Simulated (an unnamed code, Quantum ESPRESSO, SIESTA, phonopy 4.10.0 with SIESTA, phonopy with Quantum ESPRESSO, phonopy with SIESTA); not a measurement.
# BaHF (P3m1): what a setting does to phonons from forces, part 2 of 3

Aim: how the phonons of BaHF (P3m1) from displaced cells move with one setting.

Quantum ESPRESSO 7.5; DFT PBE, plane waves, GBRV ultrasoft pseudopotentials (first level; the others are named where they enter).

So far, highest optical zone-centre mode (no LO-TO term) (cm⁻¹): step 5 (force constants by phonopy, Quantum ESPRESSO PBE (own cell)) 671; step 7 (force constants by phonopy, shift 0.02 Å) 808.

The structure was built from a prototype and need not be the compound's stable phase.

**10. From forces to phonons, shift 0.001 Å**

Level of this step: DFT PBE, numerical atomic orbitals (SZP), PseudoDojo norm-conserving pseudopotentials converted to PSML (phonopy 4.10.0 with SIESTA).

phonons.py reads:

```python
import numpy as np
import phonopy

ph = phonopy.load('phonopy_disp.yaml', produce_fc=False, is_nac=False)
f = np.load('forces.npy')
ph.forces = f - f.mean(axis=1, keepdims=True)
ph.produce_force_constants()
ph.symmetrize_force_constants()
ph.run_qpoints([[0, 0, 0]])
print('THz', np.round(ph.qpoints.frequencies[0], 3))
ph.set_irreps([0, 0, 0], degeneracy_tolerance=0.05)
ph.show_irreps()
```

Launch:

```bash
> python phonons.py
```

Log:

```text
THz [ 0.     0.     0.     5.039  9.07   9.07  18.485 24.229 24.229]

-------------------------------
  Irreducible representations
-------------------------------
q-point: [0. 0. 0.]
Point group: 3m
Point group at q-point: 3m

Original rotation matrices:

     1         2         3         4         5         6
 --------  --------  --------  --------  --------  --------
  1  0  0   0 -1  0  -1  1  0   0 -1  0  -1  1  0   1  0  0
  0  1  0   1 -1  0  -1  0  0  -1  0  0   0  1  0   1 -1  0
  0  0  1   0  0  1   0  0  1   0  0  1   0  0  1   0  0  1

Transformation matrix:

 1.000  0.000  0.000
 0.000  1.000  0.000
 0.000  0.000  1.000

Rotation matrices after transformation matrix:

     E        C3        C3        sgv       sgv       sgv
 --------  --------  --------  --------  --------  --------
  1  0  0   0 -1  0  -1  1  0   0 -1  0  -1  1  0   1  0  0
  0  1  0   1 -1  0  -1  0  0  -1  0  0   0  1  0   1 -1  0
  0  0  1   0  0  1   0  0  1   0  0  1   0  0  1   0  0  1

Character table:

  1 (  -0.000): Not found. Try adjusting tolerance value in IRREPS.
    ( 3,   0.0) ( 0,   0.0) ( 0,   0.0) ( 1,   0.0) ( 1,   0.0) ( 1,   0.0)

  4 (   5.039): A1
    ( 1,   0.0) ( 1,   0.0) ( 1,   0.0) ( 1,   0.0) ( 1,   0.0) ( 1,   0.0)

  5 (   9.070): E
    ( 2,   0.0) ( 1, 180.0) ( 1, 180.0) ( 0,   0.0) ( 0,   0.0) ( 0,   0.0)

  7 (  18.485): A1
    ( 1,   0.0) ( 1,   0.0) ( 1,   0.0) ( 1,   0.0) ( 1,   0.0) ( 1,   0.0)

  8 (  24.229): E
    ( 2,   0.0) ( 1, 180.0) ( 1, 180.0) ( 0,   0.0) ( 0,   0.0) ( 0,   0.0)
```

The highest optical mode goes from 671 cm⁻¹ in the first run to 808 cm⁻¹ in the same cell.

**11. The two compared: Quantum ESPRESSO PBE GBRV ultrasoft 45 (own cell) and SIESTA PBE SZP, shift 0.001 A**

Modes are paired by rank here, not by symmetry.

Worked out from the results:

```yaml
root_mean_square_difference: 99.57 cm⁻¹
largest_difference: 137.3 cm⁻¹
```

Mode numbers are those of the first run; the acoustic modes at Γ are left out. Frequencies side by side, by row:

| q (reciprocal lattice) | mode | Quantum ESPRESSO PBE GBRV ultrasoft 45 (own cell) (cm⁻¹) | SIESTA PBE SZP, shift 0.001 A (cm⁻¹) |
| --- | --- | --- | --- |
| 0 0 0 | 4 | 155 | 168.1 |
| 0 0 0 | 5 | 203.6 | 302.5 |
| 0 0 0 | 6 | 203.6 | 302.5 |
| 0 0 0 | 7 | 571.8 | 616.6 |
| 0 0 0 | 8 | 670.9 | 808.2 |
| 0 0 0 | 9 | 670.9 | 808.2 |

The largest difference on the solved modes is 137.3 cm⁻¹, 20 % of the first level's highest frequency, between 671 and 808 cm⁻¹ as paired by rank.

**12. Displaced cells, shift 0.005 Å**

forces.py reads:

```python
import os
import numpy as np
from ase.io import read, write
from ase.units import Rydberg
from ase.calculators.siesta import Siesta
from ase.calculators.siesta.parameters import Species
from glob import glob

def calculator(label):
    return Siesta(label='siesta', directory=label, command='mpirun -n 4 siesta < PREFIX.fdf > PREFIX.out', xc='PBE', basis_set='SZP',
                  energy_shift=0.002 * Rydberg, mesh_cutoff=800 * Rydberg, spin='non-polarized', pseudo_path=os.path.abspath('pseudo'), symlink_pseudos=True,
                  species=[Species(symbol=e, basis_set='SZP', pseudopotential=e + '.psml') for e in ['Ba', 'F', 'H']],
                  fdf_arguments={'kgrid.MonkhorstPack': ['6 0 0 0.0', '0 6 0 0.0', '0 0 4 0.0'], 'SCF.DM.Tolerance': 1e-6, 'MaxSCFIterations': 200, 'SCF.MustConverge': True,
                                 'ElectronicTemperature': '0.01 eV', 'SCF.Mixer.Weight': 0.2, 'SCF.Mixer.History': 8, 'Diag.ParallelOverK': True,
                                 'Grid.CellSampling': ['0.5 0.5 0.0', '0.5 0.0 0.5', '0.0 0.5 0.5']})

forces = []
for name in sorted(glob('POSCAR-*')):
    atoms = read(name, format='vasp')
    atoms.calc = calculator(name.replace('POSCAR', 'disp'))
    forces.append(atoms.get_forces())
    print(name, 'energy', round(atoms.get_potential_energy(), 6), 'eV  largest force', round(float(abs(forces[-1]).max()), 5), 'eV/A', flush=True)
np.save('forces.npy', np.array(forces))
```

POSCAR reads:

```
Ba F  H 
 1.0000000000000000
     4.2777175931781448    0.0000000000000000    0.0000000000000000
    -2.1388587965890724    3.7046121059078998    0.0000000000000000
     0.0000000000000000    0.0000000000000000    5.2906139999999997
 Ba  F   H  
   1   1   1
Direct
  0.0000000000000000  0.0000000000000000  0.0155411000000000
  0.3333333333333334  0.6666666666666667  0.1751548000000000
  0.6666666666666667  0.3333333333333334  0.8093041000000000
```

displace.py reads:

```python
import phonopy
from phonopy.interface.calculator import read_crystal_structure, write_supercells_with_displacements

cell, info = read_crystal_structure('POSCAR', interface_mode='vasp')
ph = phonopy.Phonopy(cell, supercell_matrix=[1, 1, 1], primitive_matrix='P')
ph.generate_displacements(distance=0.005)
write_supercells_with_displacements('vasp', ph.supercell, ph.supercells_with_displacements)
ph.save('phonopy_disp.yaml')
print(len(ph.supercells_with_displacements), 'displaced supercells of', len(ph.supercell), 'atoms')
```

Launch:

```bash
> python displace.py
> python forces.py
```

Log:

```text
POSCAR-001 energy -1451.668384 eV  largest force 0.60226 eV/A
POSCAR-002 energy -1451.671123 eV  largest force 0.59123 eV/A
POSCAR-003 energy -1451.672085 eV  largest force 0.58924 eV/A
POSCAR-004 energy -1451.667444 eV  largest force 0.60419 eV/A
POSCAR-005 energy -1451.668834 eV  largest force 0.59867 eV/A
POSCAR-006 energy -1451.670735 eV  largest force 0.59472 eV/A
```

The largest force component is 0.60 eV/Å.

**13. Force constants by phonopy, shift 0.005 Å**

phonons.py is that of step 10.

Launch:

```bash
> python phonons.py
```

Log:

```text
THz [-0.    -0.     0.     5.038  9.063  9.063 18.494 24.213 24.213]

-------------------------------
  Irreducible representations
-------------------------------
q-point: [0. 0. 0.]
Point group: 3m
Point group at q-point: 3m

Original rotation matrices:

     1         2         3         4         5         6
 --------  --------  --------  --------  --------  --------
  1  0  0   0 -1  0  -1  1  0   0 -1  0  -1  1  0   1  0  0
  0  1  0   1 -1  0  -1  0  0  -1  0  0   0  1  0   1 -1  0
  0  0  1   0  0  1   0  0  1   0  0  1   0  0  1   0  0  1

Transformation matrix:

 1.000  0.000  0.000
 0.000  1.000  0.000
 0.000  0.000  1.000

Rotation matrices after transformation matrix:

     E        C3        C3        sgv       sgv       sgv
 --------  --------  --------  --------  --------  --------
  1  0  0   0 -1  0  -1  1  0   0 -1  0  -1  1  0   1  0  0
  0  1  0   1 -1  0  -1  0  0  -1  0  0   0  1  0   1 -1  0
  0  0  1   0  0  1   0  0  1   0  0  1   0  0  1   0  0  1

Character table:

  1 (   0.000): Not found. Try adjusting tolerance value in IRREPS.
    ( 3,   0.0) ( 0,   0.0) ( 0,   0.0) ( 1,   0.0) ( 1,   0.0) ( 1,   0.0)

  4 (   5.038): A1
    ( 1,   0.0) ( 1,   0.0) ( 1,   0.0) ( 1,   0.0) ( 1,   0.0) ( 1,   0.0)

  5 (   9.063): E
    ( 2,   0.0) ( 1, 180.0) ( 1, 180.0) ( 0,   0.0) ( 0,   0.0) ( 0,   0.0)

  7 (  18.494): A1
    ( 1,   0.0) ( 1,   0.0) ( 1,   0.0) ( 1,   0.0) ( 1,   0.0) ( 1,   0.0)

  8 (  24.213): E
    ( 2,   0.0) ( 1, 180.0) ( 1, 180.0) ( 0,   0.0) ( 0,   0.0) ( 0,   0.0)
```

The highest optical mode goes from 671 cm⁻¹ in the first run to 808 cm⁻¹ in the same cell.

**14. The two compared: Quantum ESPRESSO PBE GBRV ultrasoft 45 (own cell) and SIESTA PBE SZP, shift 0.005 A**

Modes are paired by rank here, not by symmetry.

Numbers from this step:

| Quantity | Value |
| --- | --- |
| root-mean-square difference | 99.27 cm⁻¹ |
| largest difference | 136.8 cm⁻¹ |

Mode numbers are those of the first run; the acoustic modes at Γ are left out. Frequencies side by side, by row:

| q (reciprocal lattice) | mode | Quantum ESPRESSO PBE GBRV ultrasoft 45 (own cell) (cm⁻¹) | SIESTA PBE SZP, shift 0.005 A (cm⁻¹) |
| --- | --- | --- | --- |
| 0 0 0 | 4 | 155 | 168 |
| 0 0 0 | 5 | 203.6 | 302.3 |
| 0 0 0 | 6 | 203.6 | 302.3 |
| 0 0 0 | 7 | 571.8 | 616.9 |
| 0 0 0 | 8 | 670.9 | 807.7 |
| 0 0 0 | 9 | 670.9 | 807.7 |

The largest difference on the solved modes is 136.8 cm⁻¹, 20 % of the first level's highest frequency, between 671 and 808 cm⁻¹ as paired by rank.

**15. Forces on displaced atoms, shift 0.05 Å**

forces.py is that of step 12.

POSCAR is that of step 12.

Changes to displace.py since step 12:

```diff
@@ -5,3 +5,3 @@
 ph = phonopy.Phonopy(cell, supercell_matrix=[1, 1, 1], primitive_matrix='P')
-ph.generate_displacements(distance=0.005)
+ph.generate_displacements(distance=0.05)
 write_supercells_with_displacements('vasp', ph.supercell, ph.supercells_with_displacements)
```

Launch:

```bash
> python displace.py
> python forces.py
```

Log:

```text
POSCAR-001 energy -1451.650611 eV  largest force 0.65695 eV/A
POSCAR-002 energy -1451.678184 eV  largest force 0.54319 eV/A
POSCAR-003 energy -1451.68884 eV  largest force 0.52359 eV/A
POSCAR-004 energy -1451.642109 eV  largest force 0.67671 eV/A
POSCAR-005 energy -1451.657983 eV  largest force 0.61601 eV/A
POSCAR-006 energy -1451.677131 eV  largest force 0.57669 eV/A
```

The largest force components lie between 0.52 and 0.68 eV/Å.

**16. From forces to phonons, shift 0.05 Å**

phonons.py is that of step 13.

Launch:

```bash
> python phonons.py
```

Log:

```text
THz [-0.     0.     0.     5.105  9.199  9.199 18.525 24.298 24.298]

-------------------------------
  Irreducible representations
-------------------------------
q-point: [0. 0. 0.]
Point group: 3m
Point group at q-point: 3m

Original rotation matrices:

     1         2         3         4         5         6
 --------  --------  --------  --------  --------  --------
  1  0  0   0 -1  0  -1  1  0   0 -1  0  -1  1  0   1  0  0
  0  1  0   1 -1  0  -1  0  0  -1  0  0   0  1  0   1 -1  0
  0  0  1   0  0  1   0  0  1   0  0  1   0  0  1   0  0  1

Transformation matrix:

 1.000  0.000  0.000
 0.000  1.000  0.000
 0.000  0.000  1.000

Rotation matrices after transformation matrix:

     E        C3        C3        sgv       sgv       sgv
 --------  --------  --------  --------  --------  --------
  1  0  0   0 -1  0  -1  1  0   0 -1  0  -1  1  0   1  0  0
  0  1  0   1 -1  0  -1  0  0  -1  0  0   0  1  0   1 -1  0
  0  0  1   0  0  1   0  0  1   0  0  1   0  0  1   0  0  1

Character table:

  1 (  -0.000): Not found. Try adjusting tolerance value in IRREPS.
    ( 3,   0.0) ( 0,   0.0) ( 0,   0.0) ( 1,   0.0) ( 1,   0.0) ( 1,   0.0)

  4 (   5.105): A1
    ( 1,   0.0) ( 1,   0.0) ( 1,   0.0) ( 1,   0.0) ( 1,   0.0) ( 1,   0.0)

  5 (   9.199): E
    ( 2,   0.0) ( 1, 180.0) ( 1, 180.0) ( 0,   0.0) ( 0,   0.0) ( 0,   0.0)

  7 (  18.525): A1
    ( 1,   0.0) ( 1,   0.0) ( 1,   0.0) ( 1,   0.0) ( 1,   0.0) ( 1,   0.0)

  8 (  24.298): E
    ( 2,   0.0) ( 1, 180.0) ( 1, 180.0) ( 0,   0.0) ( 0,   0.0) ( 0,   0.0)
```

The highest optical mode goes from 671 cm⁻¹ in the first run to 810 cm⁻¹ in the same cell.

**17. Side by side: Quantum ESPRESSO PBE GBRV ultrasoft 45 (own cell) and SIESTA PBE SZP, shift 0.05 A**

Modes are paired by rank here, not by symmetry.

Worked out from the results:

| Quantity | Value |
| --- | --- |
| root-mean-square difference | 102.2 cm⁻¹ |
| largest difference | 139.7 cm⁻¹ |

Mode numbers are those of the first run; the acoustic modes at Γ are left out. Frequencies side by side, by row:

| q (reciprocal lattice) | mode | Quantum ESPRESSO PBE GBRV ultrasoft 45 (own cell) (cm⁻¹) | SIESTA PBE SZP, shift 0.05 A (cm⁻¹) |
| --- | --- | --- | --- |
| 0 0 0 | 4 | 155 | 170.3 |
| 0 0 0 | 5 | 203.6 | 306.9 |
| 0 0 0 | 6 | 203.6 | 306.9 |
| 0 0 0 | 7 | 571.8 | 617.9 |
| 0 0 0 | 8 | 670.9 | 810.5 |
| 0 0 0 | 9 | 670.9 | 810.5 |

The largest difference on the solved modes is 139.7 cm⁻¹, 21 % of the first level's highest frequency, between 671 and 810 cm⁻¹ as paired by rank.

**18. Forces on displaced atoms, shift 0.1 Å**

forces.py is that of step 15.

POSCAR is that of step 15.

Changes to displace.py since step 15:

```diff
@@ -5,3 +5,3 @@
 ph = phonopy.Phonopy(cell, supercell_matrix=[1, 1, 1], primitive_matrix='P')
-ph.generate_displacements(distance=0.05)
+ph.generate_displacements(distance=0.1)
 write_supercells_with_displacements('vasp', ph.supercell, ph.supercells_with_displacements)
```

Launch:

```bash
> python displace.py
> python forces.py
```

Log:

```text
POSCAR-001 energy -1451.619875 eV  largest force 0.72107 eV/A
POSCAR-002 energy -1451.676075 eV  largest force 0.49509 eV/A
POSCAR-003 energy -1451.699952 eV  largest force 0.45603 eV/A
POSCAR-004 energy -1451.604643 eV  largest force 0.76092 eV/A
POSCAR-005 energy -1451.641272 eV  largest force 0.63481 eV/A
POSCAR-006 energy -1451.680306 eV  largest force 0.55603 eV/A
```

The largest force components lie between 0.46 and 0.76 eV/Å.

**19. From forces to phonons, shift 0.1 Å**

phonons.py is that of step 16.

Launch:

```bash
> python phonons.py
```

Log:

```text
THz [-0.     0.     0.     5.091  9.225  9.225 18.523 24.335 24.335]

-------------------------------
  Irreducible representations
-------------------------------
q-point: [0. 0. 0.]
Point group: 3m
Point group at q-point: 3m

Original rotation matrices:

     1         2         3         4         5         6
 --------  --------  --------  --------  --------  --------
  1  0  0   0 -1  0  -1  1  0   0 -1  0  -1  1  0   1  0  0
  0  1  0   1 -1  0  -1  0  0  -1  0  0   0  1  0   1 -1  0
  0  0  1   0  0  1   0  0  1   0  0  1   0  0  1   0  0  1

Transformation matrix:

 1.000  0.000  0.000
 0.000  1.000  0.000
 0.000  0.000  1.000

Rotation matrices after transformation matrix:

     E        C3        C3        sgv       sgv       sgv
 --------  --------  --------  --------  --------  --------
  1  0  0   0 -1  0  -1  1  0   0 -1  0  -1  1  0   1  0  0
  0  1  0   1 -1  0  -1  0  0  -1  0  0   0  1  0   1 -1  0
  0  0  1   0  0  1   0  0  1   0  0  1   0  0  1   0  0  1

Character table:

  1 (  -0.000): Not found. Try adjusting tolerance value in IRREPS.
    ( 3,   0.0) ( 0,   0.0) ( 0,   0.0) ( 1,   0.0) ( 1,   0.0) ( 1,   0.0)

  4 (   5.091): A1
    ( 1,   0.0) ( 1,   0.0) ( 1,   0.0) ( 1,   0.0) ( 1,   0.0) ( 1,   0.0)

  5 (   9.225): E
    ( 2,   0.0) ( 1, 180.0) ( 1, 180.0) ( 0,   0.0) ( 0,   0.0) ( 0,   0.0)

  7 (  18.523): A1
    ( 1,   0.0) ( 1,   0.0) ( 1,   0.0) ( 1,   0.0) ( 1,   0.0) ( 1,   0.0)

  8 (  24.335): E
    ( 2,   0.0) ( 1, 180.0) ( 1, 180.0) ( 0,   0.0) ( 0,   0.0) ( 0,   0.0)
```

The highest optical mode goes from 671 cm⁻¹ in the first run to 812 cm⁻¹ in the same cell.

**20. Side by side: Quantum ESPRESSO PBE GBRV ultrasoft 45 (own cell) and SIESTA PBE SZP, shift 0.1 A**

Modes are paired by rank here, not by symmetry.

Worked out from the results:

```yaml
root_mean_square_difference: 103.0 cm⁻¹
largest_difference: 140.9 cm⁻¹
```

Mode numbers are those of the first run; the acoustic modes at Γ are left out. Frequencies side by side, by row:

| q (reciprocal lattice) | mode | Quantum ESPRESSO PBE GBRV ultrasoft 45 (own cell) (cm⁻¹) | SIESTA PBE SZP, shift 0.1 A (cm⁻¹) |
| --- | --- | --- | --- |
| 0 0 0 | 4 | 155 | 169.8 |
| 0 0 0 | 5 | 203.6 | 307.7 |
| 0 0 0 | 6 | 203.6 | 307.7 |
| 0 0 0 | 7 | 571.8 | 617.9 |
| 0 0 0 | 8 | 670.9 | 811.7 |
| 0 0 0 | 9 | 670.9 | 811.7 |

The largest difference on the solved modes is 140.9 cm⁻¹, 21 % of the first level's highest frequency, between 671 and 812 cm⁻¹ as paired by rank.

[end of part 2 of 3]

[Host names and launcher messages were left out of these logs when they were recorded.]

[Logs are printed without paths, hosts, clocks, repeated set-up lines and the standing remarks that a program may print on its own settings, such as how far it seeks lower states.]

[Hosts, paths, dates, database ids (printed as entryN), source tags and the programs' standing remarks are cut or masked in the printed files.]
